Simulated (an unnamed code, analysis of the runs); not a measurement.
# From contact to tunnelling in a linear Cu chain, part 2 of 3

Wanted: the passage from contact to tunnelling in a linear Cu chain.

unnamed code; DFT PBE, plane waves, PAW; relaxation of a chain's period (the session's first sound run).

So far, conductance of the junction (G₀): step 4 (transmission between the leads, stretch of the bond -0.2 Å …) 1.09; step 5 (stretch of the bond 0.3 Å) 1.06; step 7 (stretch of the bond 0.7 Å) 0.910.

## 8. The open system, stretch of the bond 1.2 Å, k-mesh 1×1×5

The bond is now opened by 1.2 Å, the other bonds kept.

The cell differs from the one that the last finished run ended in (c 28.330 → 28.830 Å).

File input.yaml:

```yaml
crystal:
  lattice:
    - [7.5, 0.0, 0.0]
    - [0.0, 7.5, 0.0]
    - [0.0, 0.0, 28.8304158155]
  atoms:
    - { symbol: Cu, position: [0.5, 0.5, 0.0] }
    - { symbol: Cu, position: [0.5, 0.5, 0.079864774] }
    - { symbol: Cu, position: [0.5, 0.5, 0.159729549] }
    - { symbol: Cu, position: [0.5, 0.5, 0.239594323] }
    - { symbol: Cu, position: [0.5, 0.5, 0.319459097] }
    - { symbol: Cu, position: [0.5, 0.5, 0.399323871] }
    - { symbol: Cu, position: [0.5, 0.5, 0.520811354] }
    - { symbol: Cu, position: [0.5, 0.5, 0.600676129] }
    - { symbol: Cu, position: [0.5, 0.5, 0.680540903] }
    - { symbol: Cu, position: [0.5, 0.5, 0.760405677] }
    - { symbol: Cu, position: [0.5, 0.5, 0.840270451] }
    - { symbol: Cu, position: [0.5, 0.5, 0.920135226] }
kpoints:
  mp_grid: { grid: [1, 1, 5] }
scf:
  occupations: { method: fermi_dirac, width: 0.05 }
hamiltonian:
  xc: pbe
output:
  transmission:
    e_range: [-2, 2]
    de: 0.035
    kmesh: [1, 1]
    reduced_basis: true
    leads: [[11, 0]]
  dos: { projected: true, e_range: [-4, 3] }
  write_potential: true
  write_density: true
  volumetric_format: npy
```

Command:

```console
$ dft run input.yaml --threads 4 --pin off --max-ram 8192MiB --backend cpu --events-out ev --progress --plain --runs-dir out
```

Run time: 49 s. Hardware: 4 threads of Intel Xeon Platinum 8259CL at 2.50GHz (Skylake/Cascade Lake), shared host; peak memory 3.1 GiB.

Transmission, one spin against energy, zero at the Fermi level:

| energy (eV) | transmission, one spin |
| --- | --- |
| -2.000 | 0.114 |
| -1.895 | 0.131 |
| -1.790 | 0.149 |
| -1.685 | 0.167 |
| -1.615 | 0.179 |
| -1.510 | 0.197 |
| -1.405 | 0.214 |
| -1.300 | 0.232 |
| -1.195 | 0.253 |
| -1.090 | 0.282 |
| -0.985 | 0.321 |
| -0.915 | 0.343 |
| -0.810 | 0.402 |
| -0.705 | 0.507 |
| -0.600 | 0.685 |
| -0.495 | 0.701 |
| -0.390 | 0.777 |
| -0.285 | 0.889 |
| -0.215 | 1.02 |
| -0.145 | 1.18 |
| -0.110 | 0.965 |
| -0.005 | 0.606 |
| 0.100 | 0.615 |
| 0.205 | 0.621 |
| 0.310 | 0.626 |
| 0.415 | 0.631 |
| 0.485 | 0.635 |
| 0.590 | 0.642 |
| 0.695 | 0.650 |
| 0.800 | 0.660 |
| 0.905 | 0.671 |
| 1.010 | 0.682 |
| 1.115 | 0.694 |
| 1.185 | 0.703 |
| 1.290 | 0.716 |
| 1.395 | 0.729 |
| 1.500 | 0.743 |
| 1.605 | 0.757 |
| 1.710 | 0.771 |
| 1.815 | 0.786 |
| 1.885 | 0.796 |

The conductance is 0.619 G₀, with 1 channel a spin open in the lead. The conductance is 0.68 times that of the last run that gave one. The lead's Hamiltonian steps by 1.0 meV, which the program lets pass, though it counts in the error estimate. The largest term of the program's error estimate is 8 %.

## 9. The open system, stretch of the bond 1.8 Å, k-mesh 1×1×5

The bond is now opened by 1.8 Å, the other bonds kept.

The cell differs from the one that the last finished run ended in (c 28.830 → 29.430 Å).

File input.yaml:

```yaml
crystal:
  lattice:
    - [7.5, 0.0, 0.0]
    - [0.0, 7.5, 0.0]
    - [0.0, 0.0, 29.4304158155]
  atoms:
    - { symbol: Cu, position: [0.5, 0.5, 0.0] }
    - { symbol: Cu, position: [0.5, 0.5, 0.078236565] }
    - { symbol: Cu, position: [0.5, 0.5, 0.156473131] }
    - { symbol: Cu, position: [0.5, 0.5, 0.234709696] }
    - { symbol: Cu, position: [0.5, 0.5, 0.312946262] }
    - { symbol: Cu, position: [0.5, 0.5, 0.391182827] }
    - { symbol: Cu, position: [0.5, 0.5, 0.530580608] }
    - { symbol: Cu, position: [0.5, 0.5, 0.608817173] }
    - { symbol: Cu, position: [0.5, 0.5, 0.687053738] }
    - { symbol: Cu, position: [0.5, 0.5, 0.765290304] }
    - { symbol: Cu, position: [0.5, 0.5, 0.843526869] }
    - { symbol: Cu, position: [0.5, 0.5, 0.921763435] }
kpoints:
  mp_grid: { grid: [1, 1, 5] }
scf:
  occupations: { method: fermi_dirac, width: 0.05 }
hamiltonian:
  xc: pbe
output:
  transmission:
    e_range: [-2, 2]
    de: 0.035
    kmesh: [1, 1]
    reduced_basis: true
    leads: [[11, 0]]
  dos: { projected: true, e_range: [-4, 3] }
  write_potential: true
  write_density: true
  volumetric_format: npy
  elf: true
```

Elapsed: 52 s, on 4 threads; peak memory 3.1 GiB.

The conductance is 0.283 G₀, with 1 channel a spin open in the lead. The conductance is 0.46 times that of the last run that gave one. The lead's Hamiltonian steps by 2.2 meV, which the program lets pass, though it counts in the error estimate.

## 10. Landauer integrals

This step: Landauer integrals over the computed T(E), interpolated linearly between its energies (analysis of the runs above).

Numbers from this step:

| Property | Result |
| --- | --- |
| conductance at 300 K, interpolated from T(E) | 0.2829 G₀ |
| thermopower at 300 K | 1.667 μV/K |
| Lorenz number over L0 | 1.042 |

T(E) held rigid; rough near sharp steps of T(E). The conductance at 300 K by shift of the leads' level:

```
shift of the leads' level (eV)  conductance at 300 K (G₀)
                         -1.65                     0.0410
                         -1.55                     0.0461
                         -1.40                     0.0532
                         -1.30                     0.0573
                         -1.20                     0.0613
                         -1.10                     0.0671
                         -0.95                     0.0779
                         -0.85                     0.0921
                         -0.75                      0.127
                         -0.65                      0.184
                         -0.50                      0.249
                         -0.40                      0.285
                         -0.30                      0.326
                         -0.15                      0.358
                         -0.05                      0.290
                          0.05                      0.283
                          0.15                      0.287
                          0.30                      0.293
                          0.40                      0.298
                          0.50                      0.304
                          0.65                      0.315
                          0.75                      0.325
                          0.85                      0.336
                          0.95                      0.348
                          1.10                      0.369
                          1.20                      0.384
                          1.30                      0.400
                          1.40                      0.417
                          1.55                      0.444
                          1.65                      0.464
```

T(E) held rigid; rough near sharp steps of T(E). The thermopower at 300 K by shift of the leads' level:

```
shift of the leads' level (eV)  thermopower at 300 K (μV/K)
                         -1.65                        -9.28
                         -1.55                        -7.95
                         -1.40                        -5.98
                         -1.30                        -5.08
                         -1.20                        -5.24
                         -1.10                        -8.52
                         -0.95                        -8.02
                         -0.85                        -18.5
                         -0.75                        -27.1
                         -0.65                        -23.6
                         -0.50                        -10.4
                         -0.40                        -9.55
                         -0.30                        -10.5
                         -0.15                         11.3
                         -0.05                         8.87
                          0.05                       -0.500
                          0.15                       -0.929
                          0.30                        -1.09
                          0.40                        -1.34
                          0.50                        -1.63
                          0.65                        -2.06
                          0.75                        -2.31
                          0.85                        -2.52
                          0.95                        -2.69
                          1.10                        -2.89
                          1.20                        -2.97
                          1.30                        -3.04
                          1.40                        -3.09
                          1.55                        -3.13
                          1.65                        -3.16
```

The two levels move by half the bias each and T(E) is held rigid. The current from the zero-bias T(E) by bias:

```csv
bias (V),current from the zero-bias T(E) (μA)
0.000,0
0.100,2.20
0.200,4.48
0.300,6.90
0.400,9.44
0.500,12.0
0.600,14.4
0.700,16.8
0.800,19.1
0.900,21.3
1.000,23.5
1.100,25.6
1.200,27.6
1.300,29.6
1.400,31.5
1.500,33.3
1.600,35.0
1.700,36.7
1.800,38.3
1.900,40.0
2.000,41.6
```

The thermopower is 1.67 μV/K. The Lorenz ratio is 1.04, where the Wiedemann-Franz law gives 1. Moving the level by up to 0.1 eV either way gives -0.89 to 16 μV/K.

## 11. The open system, stretch of the bond 2.5 Å, k-mesh 1×1×4

This step: DFT PBE, plane waves, PAW; transmission of a junction in a chain (unnamed code).

The bond is now opened by 2.5 Å, the other bonds kept.

The cell differs from the one that the last finished run ended in (c 29.430 → 30.130 Å).

File input.yaml:

```yaml
crystal:
  lattice:
    - [7.5, 0.0, 0.0]
    - [0.0, 7.5, 0.0]
    - [0.0, 0.0, 30.1304158155]
  atoms:
    - { symbol: Cu, position: [0.5, 0.5, 0.0] }
    - { symbol: Cu, position: [0.5, 0.5, 0.076418947] }
    - { symbol: Cu, position: [0.5, 0.5, 0.152837894] }
    - { symbol: Cu, position: [0.5, 0.5, 0.229256841] }
    - { symbol: Cu, position: [0.5, 0.5, 0.305675788] }
    - { symbol: Cu, position: [0.5, 0.5, 0.382094735] }
    - { symbol: Cu, position: [0.5, 0.5, 0.541486318] }
    - { symbol: Cu, position: [0.5, 0.5, 0.617905265] }
    - { symbol: Cu, position: [0.5, 0.5, 0.694324212] }
    - { symbol: Cu, position: [0.5, 0.5, 0.770743159] }
    - { symbol: Cu, position: [0.5, 0.5, 0.847162106] }
    - { symbol: Cu, position: [0.5, 0.5, 0.923581053] }
kpoints:
  mp_grid: { grid: [1, 1, 4] }
scf:
  occupations: { method: fermi_dirac, width: 0.05 }
hamiltonian:
  xc: pbe
output:
  transmission:
    e_range: [-2, 2]
    de: 0.035
    kmesh: [1, 1]
    reduced_basis: true
    leads: [[11, 0]]
  dos: { projected: true, e_range: [-4, 3] }
  write_potential: true
  write_density: true
  volumetric_format: npy
```

The job ended after 58 s (4 threads; peak memory 3.2 GiB).

Transmission, one spin against energy, zero at the Fermi level:

```csv
energy (eV),"transmission, one spin"
-2.000,0.00376
-1.790,0.00548
-1.615,0.00719
-1.405,0.00914
-1.195,0.0105
-0.985,0.0130
-0.810,0.0193
-0.600,0.0513
-0.390,0.0730
-0.215,0.0959
-0.005,0.0808
0.205,0.0848
0.415,0.0900
0.590,0.0965
0.800,0.107
1.010,0.122
1.185,0.137
1.395,0.159
1.605,0.187
1.815,0.220
```

The conductance is 0.0813 G₀, with 1 channel a spin open in the lead. The conductance is 0.29 times that of the last run that gave one. The lead's Hamiltonian steps by 3.0 meV, which the program lets pass, though it counts in the error estimate.

## 12. Transmission, stretch of the bond 3.3 Å, k-mesh 1×1×4

The bond is now opened by 3.3 Å, the other bonds kept.

The cell differs from the one that the last finished run ended in (c 30.130 → 30.930 Å).

input.yaml, the sections that differ from step 11:

```yaml
crystal:
  lattice:
    - [7.5, 0.0, 0.0]
    - [0.0, 7.5, 0.0]
    - [0.0, 0.0, 30.9304158155]
  atoms:
    - { symbol: Cu, position: [0.5, 0.5, 0.0] }
    - { symbol: Cu, position: [0.5, 0.5, 0.074442409] }
    - { symbol: Cu, position: [0.5, 0.5, 0.148884817] }
    - { symbol: Cu, position: [0.5, 0.5, 0.223327226] }
    - { symbol: Cu, position: [0.5, 0.5, 0.297769634] }
    - { symbol: Cu, position: [0.5, 0.5, 0.372212043] }
    - { symbol: Cu, position: [0.5, 0.5, 0.553345549] }
    - { symbol: Cu, position: [0.5, 0.5, 0.627787957] }
    - { symbol: Cu, position: [0.5, 0.5, 0.702230366] }
    - { symbol: Cu, position: [0.5, 0.5, 0.776672774] }
    - { symbol: Cu, position: [0.5, 0.5, 0.851115183] }
    - { symbol: Cu, position: [0.5, 0.5, 0.925557591] }
# kpoints, scf, hamiltonian, output: as in step 11
```

Wall time 58 s (4 threads); peak memory 3.3 GiB.

The transmission, one spin by energy, zero at the Fermi level:

```
energy (eV)  transmission, one spin
     -2.000                  4.4e-4
     -1.895                  5.4e-4
     -1.790                  6.6e-4
     -1.685                  8.0e-4
     -1.615                  8.9e-4
     -1.510                 0.00103
     -1.405                 0.00117
     -1.300                 0.00128
     -1.195                 0.00136
     -1.090                 0.00147
     -0.985                 0.00178
     -0.915                 0.00198
     -0.810                 0.00298
     -0.705                 0.00553
     -0.600                 0.00886
     -0.495                  0.0112
     -0.390                  0.0132
     -0.285                  0.0154
     -0.215                  0.0173
     -0.110                  0.0164
     -0.005                  0.0161
      0.100                  0.0167
      0.205                  0.0174
      0.310                  0.0183
      0.415                  0.0193
      0.485                  0.0201
      0.590                  0.0214
      0.695                  0.0231
      0.800                  0.0251
      0.905                  0.0274
      1.010                  0.0301
      1.115                  0.0333
      1.185                  0.0356
      1.290                  0.0396
      1.395                  0.0441
      1.500                  0.0494
      1.605                  0.0554
      1.710                  0.0624
      1.815                  0.0704
      1.885                  0.0765
```

The conductance is 0.0162 G₀, with 1 channel a spin open in the lead. The conductance is 0.20 times that of the last run that gave one. The lead's Hamiltonian steps by 3.3 meV, which the program lets pass, though it counts in the error estimate.

## 13. The open system, stretch of the bond 4.2 Å, k-mesh 1×1×4

The bond is now opened by 4.2 Å, the other bonds kept.

The cell differs from the one that the last finished run ended in (c 30.930 → 31.830 Å).

input.yaml, the sections that differ from step 12:

```yaml
crystal:
  lattice:
    - [7.5, 0.0, 0.0]
    - [0.0, 7.5, 0.0]
    - [0.0, 0.0, 31.8304158155]
  atoms:
    - { symbol: Cu, position: [0.5, 0.5, 0.0] }
    - { symbol: Cu, position: [0.5, 0.5, 0.072337561] }
    - { symbol: Cu, position: [0.5, 0.5, 0.144675122] }
    - { symbol: Cu, position: [0.5, 0.5, 0.217012684] }
    - { symbol: Cu, position: [0.5, 0.5, 0.289350245] }
    - { symbol: Cu, position: [0.5, 0.5, 0.361687806] }
    - { symbol: Cu, position: [0.5, 0.5, 0.565974633] }
    - { symbol: Cu, position: [0.5, 0.5, 0.638312194] }
    - { symbol: Cu, position: [0.5, 0.5, 0.710649755] }
    - { symbol: Cu, position: [0.5, 0.5, 0.782987316] }
    - { symbol: Cu, position: [0.5, 0.5, 0.855324878] }
    - { symbol: Cu, position: [0.5, 0.5, 0.927662439] }
# kpoints, scf, hamiltonian, output: as in step 12
```

It took 65 s on 4 threads; peak memory 3.4 GiB; 3.8 min of CPU time.

Transmission, one spin against energy, zero at the Fermi level:

```
energy (eV)  transmission, one spin
      -2.00                  3.8e-5
      -1.90                  4.9e-5
      -1.79                  6.0e-5
      -1.69                  7.4e-5
      -1.58                  8.9e-5
      -1.48                  1.0e-4
      -1.37                  1.2e-4
      -1.23                  1.3e-4
      -1.12                  1.4e-4
      -1.02                  1.9e-4
      -0.92                  2.2e-4
      -0.81                  3.6e-4
      -0.70                  7.1e-4
      -0.60                 0.00116
      -0.49                 0.00150
      -0.39                 0.00179
      -0.28                 0.00211
      -0.18                 0.00258
      -0.07                 0.00230
      -0.01                 0.00239
       0.07                 0.00249
       0.17                 0.00265
       0.28                 0.00283
       0.38                 0.00305
       0.48                 0.00331
       0.59                 0.00363
       0.69                 0.00402
       0.80                 0.00448
       0.91                 0.00504
       1.01                 0.00570
       1.11                 0.00648
       1.22                 0.00741
       1.36                 0.00893
       1.47                  0.0103
       1.57                  0.0120
       1.68                  0.0140
       1.78                  0.0164
       1.89                  0.0193
       1.99                  0.0228
```

The conductance is 0.00241 G₀, with 1 channel a spin open in the lead. The conductance is 0.15 times that of the last run that gave one. The lead's Hamiltonian steps by 3.3 meV, which the program lets pass, though it counts in the error estimate.

## 14. Comparing the runs

Times are for 4 threads of Intel Xeon Platinum 8259CL at 2.50GHz (Skylake/Cascade Lake), shared host. The series side by side:

| no. | stretch of the bond (Å) | conductance at 300 K (G₀) | time | memory (GiB) |
| --- | --- | --- | --- | --- |
| 1 | -0.2 | 1.090 | 47 s | 3.0 |
| 2 | 0.3 | 1.061 | 45 s | 3.0 |
| 3 | 0.7 | 0.9103 | 47 s | 3.0 |
| 4 | 1.2 | 0.6185 | 49 s | 3.1 |
| 5 | 1.8 | 0.2831 | 52 s | 3.1 |
| 6 | 2.5 | 0.08126 | 58 s | 3.2 |
| 7 | 3.3 | 0.01617 | 58 s | 3.3 |
| 8 | 4.2 | 0.002406 | 65 s | 3.4 |

The runs together. The transmission by energy, zero at the Fermi level:

```csv
energy (eV),-0.2,0.3,1.2,1.8,3.3,4.2
-2.0000,0.928,0.829,0.114,0.0241,4.4e-4,3.8e-5
-1.7550,0.934,0.864,0.155,0.0355,7.1e-4,6.5e-5
-1.5100,2.21,1.19,0.197,0.0482,0.00103,9.9e-5
-1.2650,2.53,1.76,0.239,0.0587,0.00130,1.3e-4
-0.9850,3.28,2.38,0.321,0.0751,0.00178,1.9e-4
-0.7400,5.53,3.22,0.467,0.129,0.00451,5.7e-4
-0.6350,5.71,4.07,0.614,0.195,0.00781,0.00102
-0.4950,3.87,5.04,0.701,0.251,0.0112,0.00150
-0.2500,3.87,3.59,0.944,0.350,0.0162,0.00223
-0.1800,3.90,3.72,1.12,0.415,0.0190,0.00258
-0.1450,3.89,3.76,1.18,0.347,0.0169,0.00239
-0.0050,0.994,0.978,0.606,0.281,0.0161,0.00239
0.2400,0.996,0.983,0.622,0.290,0.0177,0.00277
0.4850,0.997,0.985,0.635,0.303,0.0201,0.00331
0.7650,0.998,0.987,0.657,0.326,0.0244,0.00432
1.0100,0.998,0.989,0.682,0.356,0.0301,0.00570
1.2550,0.999,0.990,0.711,0.392,0.0382,0.00776
1.5000,0.999,0.992,0.743,0.435,0.0494,0.0108
1.7450,0.999,0.994,0.776,0.483,0.0649,0.0155
```

## 15. The trend

This step: exponential fit of the tunnelling conductance (analysis of the runs above).

A straight line through the logarithm tests for exponential decay.

Conductance of the junction against stretch of one bond:

```
stretch of one bond (Å)  conductance of the junction (G₀)
                  1.800                             0.283
                  2.500                            0.0813
                  3.300                            0.0162
                  4.200                           0.00241
```

Least-squares line through the logarithm of the conductance of the junction (ln values against stretch of one bond). The fit:

| slope | intercept | r.m.s. residual | points |
| --- | --- | --- | --- |
| -1.994 | 2.4 | 0.06526 | 4 |

By hand, from the two widest gaps: β = ln(0.0162 / 0.00241) / 0.9 Å = 2.12 per Å. With G ∝ exp(−2κd), κ = 1.058 Å⁻¹, and a flat barrier of ħ²κ²/2m = 3.81 eV·Å² × κ² = 4.27 eV would give it.

[end of part 2 of 3]

[Logs are printed without paths, hosts, clocks, repeated set-up lines and the standing remarks that a program may print on its own settings, such as how far it seeks lower states.]

[Hosts, paths, dates, database ids (printed as entryN), source tags and the programs' standing remarks are cut or masked in the printed files.]
